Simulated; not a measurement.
# Dielectric response of BaF2 (110) films, part 4 of 5

How well do thin fluorite BaF2 (110) films screen a perpendicular field?

Plane-wave DFT, PBE, built-in PAW (the session's first sound run).

So far. Step 18 (Field on, atoms free, 27 atoms, units 9, field -0.05 …): The dipole is -0.138 e·Å, and the gap on the mesh 5.445 eV.

## (19) Response with the atoms relaxed, 27 atoms, units 9

This step: plane-wave DFT, PBE, built-in PAW; response to a field along the normal, atoms relaxed.

Numbers from this step:

```
equivalent conductor thickness p/(ε₀AE) : 18.40 Å
inner field over outer field            : 0.1057
local ε in the middle                   : 9.458
```

Local field over the applied field, running mean. From the potentials at -0.05 and 0.05 V/Å; running mean over 2.192 Å, taken twice. Local field over applied field against z:

| z (Å) | local field over applied field |
| --- | --- |
| 4 | 1.000 |
| 5 | 0.998 |
| 6 | 0.991 |
| 7 | 0.801 |
| 8 | 0.386 |
| 9 | 0.0693 |
| 10 | -0.0207 |
| 11 | 0.0965 |
| 12 | 0.209 |
| 13 | 0.119 |
| 14 | 0.0583 |
| 15 | 0.108 |
| 16 | 0.129 |
| 17 | 0.104 |
| 18 | 0.105 |
| 19 | 0.123 |
| 20 | 0.114 |
| 21 | 0.0876 |
| 22 | 0.0903 |
| 23 | 0.140 |
| 24 | 0.176 |
| 25 | 0.0756 |
| 26 | -0.0573 |
| 27 | 0.181 |
| 28 | 0.623 |
| 29 | 0.903 |
| 30 | 0.994 |
| 31 | 0.999 |

The induced dipole is that of a conductor 18.40 Å thick.

## (20) Electronic ε from the series

This step: plane-wave DFT, PBE, built-in PAW; permittivity from the thickness series, atoms held.

Each added layer adds t(1 − 1/ε) to the dipole term, so the slope against thickness gives ε without a choice of where the film ends.

This step gave:

```
slope                : 0.5755
intercept of the fit : 1.530 Å
ε of the interior    : 2.356
```

Table of equivalent conductor thickness by distance between the outer atoms:

| distance between the outer atoms (Å) | equivalent conductor thickness (Å) |
| --- | --- |
| 6.55 | 5.29 |
| 10.98 | 7.85 |
| 17.65 | 11.7 |

By hand, from the thinnest and the thickest film: slope = (11.685 − 5.294) / (17.651 − 6.547) = 0.576, so ε = 1/(1 − 0.576) = 2.36.

## (21) Static ε from the series

This step: plane-wave DFT, PBE, built-in PAW; permittivity from the thickness series, atoms relaxed.

The same fit for the relaxed films. The nearer its slope lies to 1, the more ε hangs on small errors.

Numbers from this step:

```
slope                : 0.9017
intercept of the fit : 2.484 Å
ε of the interior    : 10.18
```

Table of equivalent conductor thickness by distance between the outer atoms:

| distance between the outer atoms (Å) | equivalent conductor thickness (Å) |
| --- | --- |
| 6.55 | 8.39 |
| 17.65 | 18.4 |

By hand, from the thinnest and the thickest film: slope = (18.401 − 8.388) / (17.651 − 6.547) = 0.902, so ε = 1/(1 − 0.902) = 10.2. One nm of such a film has the capacitance of 3.9/10.2 = 0.38 nm of SiO₂ (its equivalent oxide thickness).

## (22) The bulk crystal

This step: plane-wave DFT, PBE, built-in PAW.

System of this step: fluorite BaF2. Symmetry: Fm-3m, No. 225, cubic system. The conventional cell has a = 6.200 Å, b = 6.200 Å, c = 6.200 Å, α = 90.00°, β = 90.00°, γ = 90.00°. Nearest to Ba lie 8 F at 2.68 Å. Nearest to F lie 4 Ba at 2.68 Å. Farther neighbours and most contacts between anions are not listed.

Band edges are better read in the bulk than in a thin slab, where confinement and surface states shift them. The bulk run gives them against its mean potential.

Contents of input.yaml:

```yaml
crystal:
  lattice:
    - [0.0, 3.1, 3.1]
    - [3.1, 0.0, 3.1]
    - [3.1, 3.1, 0.0]
  atoms:
    - { symbol: Ba, position: [0.0, 0.0, 0.0] }
    - { symbol: F, position: [0.25, 0.25, 0.25] }
    - { symbol: F, position: [0.75, 0.75, 0.75] }
kpoints:
  mp_grid: { grid: [8, 8, 8] }
  band_path: { path: [VBM, CBM], npoints: 1 }
hamiltonian:
  xc: pbe
scf:
  occupations: { method: fixed }
  convergence: { dr2_threshold: 1.0e-09 }
output:
  eigenvalues: true
checkpoint:
  write: bulk.run
  compress: false
  write_wavefunctions: false
```

On the command line:

```bash
$ dft run input.yaml --threads 8 --pin off --max-ram 12288MiB --backend cpu --events-out ev --progress --plain --runs-dir out
```

Numbers of over 12 decimals in the logs are rounded to 6 here.

Output:

```text
[...]
Crystal: 3 atoms, lattice volume = 59.582 Å³
Basis set: ecut = 420 eV, 1211 PW (Γ)
Bands: 16, of which v1, the nominal top of the filled ones, is band 12 counted from 1 (11 counted from 0)
Symmetry: 48 space group operations
[...]
k-points: 29 of 512
[...]
SCF iter   1: F=—  HF=-7572.403715 eV  |F-HF|=—  |Δ(HF+E_count)|=         —  Δρ=6.29e-4  dr2=1.96e-4  ethr=1.77e-3  ⟨swp⟩=5.1  Hψ=2440  notcnv=0  defer=48
[...]
SCF iter   8: F=-7572.404281 eV  HF=-7572.404281 eV  |F-HF|=8.25e-10  |Δ(HF+E_count)|=   6.66e-9  Δρ=1.32e-6  dr2=9.16e-10  ethr=4.17e-12  ⟨swp⟩=5.1  Hψ=2494  notcnv=0
SCF 1 converged in 8 iterations: F = -7572.404281 eV  dr2 = 9.16e-10
[...]
SCF converged after 8 iterations
Free energy (F): -7572.404281 eV
[...]
Internal energy: -7572.404281 eV  (E = F + TS)
E sigma→0 (E₀):  -7572.404281 eV
Fermi energy:    3.130185 eV
[...]
--- Band table (eV; the first three rows and the last of 29) ---
  k-point 0: bands = [... 8 lower, 1.6535, 3.0335, 3.0335, 3.0335, 9.9599, 12.4003, 12.4003, 14.5882]
  k-point 1: bands = [... 8 lower, 1.8143, 2.9289, 3.0138, 3.0138, 10.3110, 12.3823, 12.3823, 14.3821]
  k-point 2: bands = [... 8 lower, 2.2023, 2.7155, 2.9759, 2.9759, 11.1132, 12.3634, 12.3634, 13.9214]
  k-point 28: bands = [... 8 lower, 2.7820, 2.7820, 2.8293, 2.9162, 10.7078, 12.9770, 13.0774, 13.0774]
```

Wall time 1.4 s (8 threads of Arm Neoverse N1, shared host); peak memory 0.34 GiB.

Numbers from this step:

```
gap on the k-mesh                  : 6.830 eV
gap along the path                 : 6.827 eV
smallest direct gap along the path : 6.926 eV
gap, the smaller of path and mesh  : 6.827 eV
```

The gap is 6.83 eV.

## (23) Band edges against the vacuum, levels PBE

This step: plane-wave DFT, PBE, built-in PAW; band edges against the vacuum, bulk levels by PBE.

System of this step: BaF2 (110), 9 units. The cell holds 27 atoms: 9 Ba and 18 F. Its edges and angles: a = 4.384 Å, b = 6.200 Å, c = 35.536 Å, α = 90.0°, β = 90.0°, γ = 90.0°. It derives from BaF2 (fluorite BaF2). Vacuum lies along c.

The averaged potential in the middle of the thickest slab ties the bulk's levels to the vacuum level.

Contents of align.yaml:

```yaml
surface:
  bulk: { run: bulk.run }
  slab: { run: rel9.run, axis: 3 }
  face: plus
  period: 2.19203
```

On the command line:

```bash
$ dft align-bands align.yaml -- --threads 8 --pin off
```

Output:

```text
plus face
ionisation energy 6.677 eV
electron affinity -0.151 eV
  bulk: levels by pbe on the potential of pbe; from 16.67 to 18.86 Å its average varies by 0.0996 eV and climbs by -0.0000; the bulk's density to 1.47 % (its layers are strained against the bulk's: take a thicker slab or side, or run the bulk at their strain); the bulk's run parts from the cell's at basis.xc_grid
  vacuum: slopes by 0.0000 eV/Å; line-up 5.9689 eV
  the slab's own level stands +0.301 eV from the bulk's
  of the slab's run: its band edges are its mesh's, and a band can turn off it. A run with kpoints.band_path: { path: [VBM, CBM], npoints: 1 } finds the zone's; the potential's macroscopic average varies by 0.0996 eV from 16.672 to 18.864 Å, more than 0.03 eV: the crystal is too thin there to have an interior, or the window reaches out of it, or the period is not the layers'
```

Run time: 0.1 s. Hardware: 8 threads.

This step gave:

| Property | Result |
| --- | --- |
| ionisation energy | 6.677 eV |
| electron affinity | -0.1505 eV |
| slab level shift | 0.3014 eV |

Check by hand: ionisation energy less affinity, 6.68 − (-0.15) = 6.83 eV, is the bulk gap at this level.

The program warns that the averaged potential varies by 0.10 eV in the slab's middle, which these edges carry as an error.

## (24) The bulk with HSE06

This step: plane-wave DFT, HSE06, built-in PAW.

System of this step: fluorite BaF2. It takes space group Fm-3m (No. 225, cubic). The conventional cell has a = 6.200 Å, b = 6.200 Å, c = 6.200 Å, α = 90.00°, β = 90.00°, γ = 90.00°. Nearest to Ba lie 8 F at 2.68 Å. Nearest to F lie 4 Ba at 2.68 Å. Farther neighbours and most contacts between anions are not listed.

A hybrid functional removes part of the gap error, and is affordable in the small bulk cell.

input.yaml, the sections that differ from step 22:

```yaml
kpoints:
  mp_grid: { grid: [6, 6, 6] }
hamiltonian:
  xc: hse06
scf:
  occupations: { method: fixed }
  convergence: { dr2_threshold: 1.0e-08 }
checkpoint:
  write: bulk-hse.run
  compress: false
  write_wavefunctions: false
# crystal, output: as in step 22
```

On the command line:

```bash
$ dft run input.yaml --threads 8 --pin off --max-ram 12288MiB --backend cpu --events-out ev --progress --plain --runs-dir out
```

Output:

```text
[...]
davidson cushion auto → on  (no smearing: the cushion is to keep the highest requested band from converging to the state above it; pin scf.eigensolver.cushion to override)
Crystal: 3 atoms, lattice volume = 59.582 Å³
Basis set: ecut = 420 eV, 1211 PW (Γ)
Bands: 16, of which v1, the nominal top of the filled ones, is band 12 counted from 1 (11 counted from 0)
Symmetry: 48 space group operations
[...]
k-points: 16 of 216
[...]
SCF iter   1: F=—  HF=-7572.403042 eV  |F-HF|=—  |Δ(HF+E_count)|=         —  Δρ=5.81e-4  dr2=7.55e-5  ethr=1.77e-3  ⟨swp⟩=2.2  Hψ=2114  notcnv=0
[...]
SCF iter   2: F=-7572.403989 eV  HF=-7572.403864 eV  |F-HF|=1.25e-4  |Δ(HF+E_count)|=   8.22e-4  Δρ=2.75e-4  dr2=2.22e-5  ethr=3.15e-7  ⟨swp⟩=7.9  Hψ=1367  notcnv=0  defer=32
SCF 1 stopped early in 2 iterations: F = -7572.403989 eV  dr2 = 2.22e-5
[...]
Exchange kernel: α = 0.2500, screened, ω = 0.2079 Å⁻¹, Wigner–Seitz truncation, v(0) = 1046.8628 eV·Å³, q-mesh 6×6×6, nearest image of the exchange supercell L = 26.30 Å, pair-density grid 18×18×18, without the augmentation charges, whose exchange is taken in its separable form by FFT convolution over the k-point mesh (sized by the pseudopotential files, 24×24×24 at the most), smooth part of the exact exchange by density-matrix convolution
Frozen-core exchange: fock
SCF iter   1: F=—  HF=-7576.968841 eV  |F-HF|=—  |Δ(HF+E_count)|=         —  Δρ=8.63e-3  dr2=5.82e-2  ethr=9.26e-7  ⟨swp⟩=10.2  Hψ=1705  notcnv=0
[...]
SCF iter   5: F=—  HF=-7576.956308 eV  |F-HF|=—  |Δ(HF+E_count)|=   1.10e-4  Δρ=7.48e-5  dr2=5.06e-5  ethr=3.26e-9  ⟨swp⟩=6.1  Hψ=1815  notcnv=0  defer=1
eigensolver tolerance schedule calibrated: the retry pair's looser diagonalisation under-reported the residual by θ = 0.65 (0.27/decade); ethr = c·dr2/N_el runs at the constant in force after the calibration composes with the one it found (an armed cap, an earlier calibration), c = 1.4e-2
SCF iter   6: F=—  HF=-7576.956852 eV  |F-HF|=—  |Δ(HF+E_count)|=   5.44e-4  Δρ=7.03e-4  dr2=1.93e-4  ethr=1.33e-9  ⟨swp⟩=8.1  Hψ=1560  notcnv=0  defer=1
SCF iter   7: F=-7576.956789 eV  HF=-7576.956790 eV  |F-HF|=5.74e-7  |Δ(HF+E_count)|=   6.27e-5  Δρ=3.83e-5  dr2=1.24e-6  ethr=1.33e-9  ⟨swp⟩=7.2  Hψ=1425  notcnv=0
SCF 2 stopped early in 7 iterations: F = -7576.956789 eV  dr2 = 1.24e-6
[...]
hybrid outer 1: dexx = +8.058e-3 eV, tail = 1.61e-5 eV
[...]
Frozen-core exchange: fock
SCF iter   1: F=—  HF=-7576.956860 eV  |F-HF|=—  |Δ(HF+E_count)|=         —  Δρ=5.93e-5  dr2=1.73e-6  ethr=3.35e-7  ⟨swp⟩=4.1  Hψ=643  notcnv=0
[...]
SCF iter   5: F=-7576.956860 eV  HF=-7576.956860 eV  |F-HF|=1.54e-9  |Δ(HF+E_count)|=   2.15e-8  Δρ=2.26e-6  dr2=2.17e-9  ethr=8.79e-12  ⟨swp⟩=4.1  Hψ=1429  notcnv=0
eigensolver tolerance schedule: the retry pair's looser diagonalisation over-reported the residual by 0.25 of it (diagonalisation noise at 0.26 of the residual, at the tolerance the schedule requests for it); recorded, not acted on — ethr = c·dr2/N_el stays at c = 1.0e-1
SCF 3 converged in 5 iterations: F = -7576.956860 eV  dr2 = 2.17e-9
hybrid outer 2: dexx = +1.653e-7 eV, tail = 8.71e-9 eV, Δε = 1.83e-3 eV (about 5.61e-5 eV left of the loop's levels)
hybrid SCF converged: 2 outer / 12 inner (+2 warm-up), last move |dexx| = 1.65e-7 eV, tail = 8.71e-9 eV
[...]
Free energy (F): -7576.956860 eV
Frozen-core exchange: fock
[...]
Internal energy: -7576.956860 eV  (E = F + TS)
E sigma→0 (E₀):  -7576.956860 eV
Fermi energy:    1.562320 eV
[...]
--- Band table (eV; the first three rows and the last of 16) ---
  k-point 0: bands = [... 8 lower, 0.0354, 1.4798, 1.4798, 1.4798, 10.3415, 12.9578, 12.9578, 15.3031]
  k-point 1: bands = [... 8 lower, 0.3304, 1.3056, 1.4515, 1.4515, 10.9367, 12.9279, 12.9279, 14.9485]
  k-point 2: bands = [... 8 lower, 0.9026, 1.0312, 1.4163, 1.4163, 12.0491, 12.9161, 12.9161, 14.1164]
  k-point 15: bands = [... 8 lower, 1.2120, 1.2291, 1.2580, 1.3501, 11.0128, 13.1849, 13.7912, 14.3550]
```

Elapsed: 8.5 s, on 8 threads; peak memory 1.9 GiB.

This step gave:

* gap on the k-mesh: 8.779 eV

The gap is 8.78 eV.

## (25) Band edges against the vacuum, levels HSE06

This step: plane-wave DFT, PBE, built-in PAW; band edges against the vacuum, bulk levels by HSE06.

System of this step: BaF2 (110), 9 units. The cell holds 27 atoms: 9 Ba and 18 F. Its edges and angles: a = 4.384 Å, b = 6.200 Å, c = 35.536 Å, α = 90.0°, β = 90.0°, γ = 90.0°. It derives from BaF2 (fluorite BaF2). Vacuum lies along c.

The same line-up with the hybrid's levels.

Contents of align.yaml:

```yaml
surface:
  bulk: { run: bulk.run, levels_from: { run: bulk-hse.run } }
  slab: { run: rel9.run, axis: 3 }
  face: plus
  period: 2.19203
```

On the command line:

```bash
$ dft align-bands align.yaml -- --threads 8 --pin off
```

Output:

```text
plus face
ionisation energy 8.247 eV
electron affinity -0.532 eV
  bulk: levels by hse06 on the potential of pbe; from 16.67 to 18.86 Å its average varies by 0.0996 eV and climbs by -0.0000; the bulk's density to 1.47 % (its layers are strained against the bulk's: take a thicker slab or side, or run the bulk at their strain); the bulk's run parts from the cell's at basis.xc_grid, basis.xc_grid of the levels' run
  vacuum: slopes by 0.0000 eV/Å; line-up 5.9689 eV
  of the bulk's run: of the levels' run: its band edges are its mesh's, and a band can turn off it. A run with kpoints.band_path: { path: [VBM, CBM], npoints: 1 } finds the zone's; its band edges are of a coarser mesh than the slab's or the interface's, whose density can shift them: a run under levels_from is taken as it is
[...]
```

It took 0.13 s on 8 threads.

Numbers from this step:

```yaml
ionisation_energy: 8.247 eV
electron_affinity: -0.5322 eV
```

Check by hand: ionisation energy less affinity, 8.25 − (-0.53) = 8.78 eV, is the bulk gap at this level.

The program warns that the averaged potential varies by 0.10 eV in the slab's middle, which these edges carry as an error.

[end of part 4 of 5]

[Logs are printed without paths, hosts, clocks, repeated set-up lines and the standing remarks that a program may print on its own settings, such as how far it seeks lower states.]

[Hosts, paths, dates, database ids (printed as entryN), source tags and the programs' standing remarks are cut or masked in the printed files.]

[Maps of the electrostatic potential energy from the program leave out the sawtooth potential of an applied field or a dipole correction, so their vacuum need not be flat; planar profiles and work functions include it.]
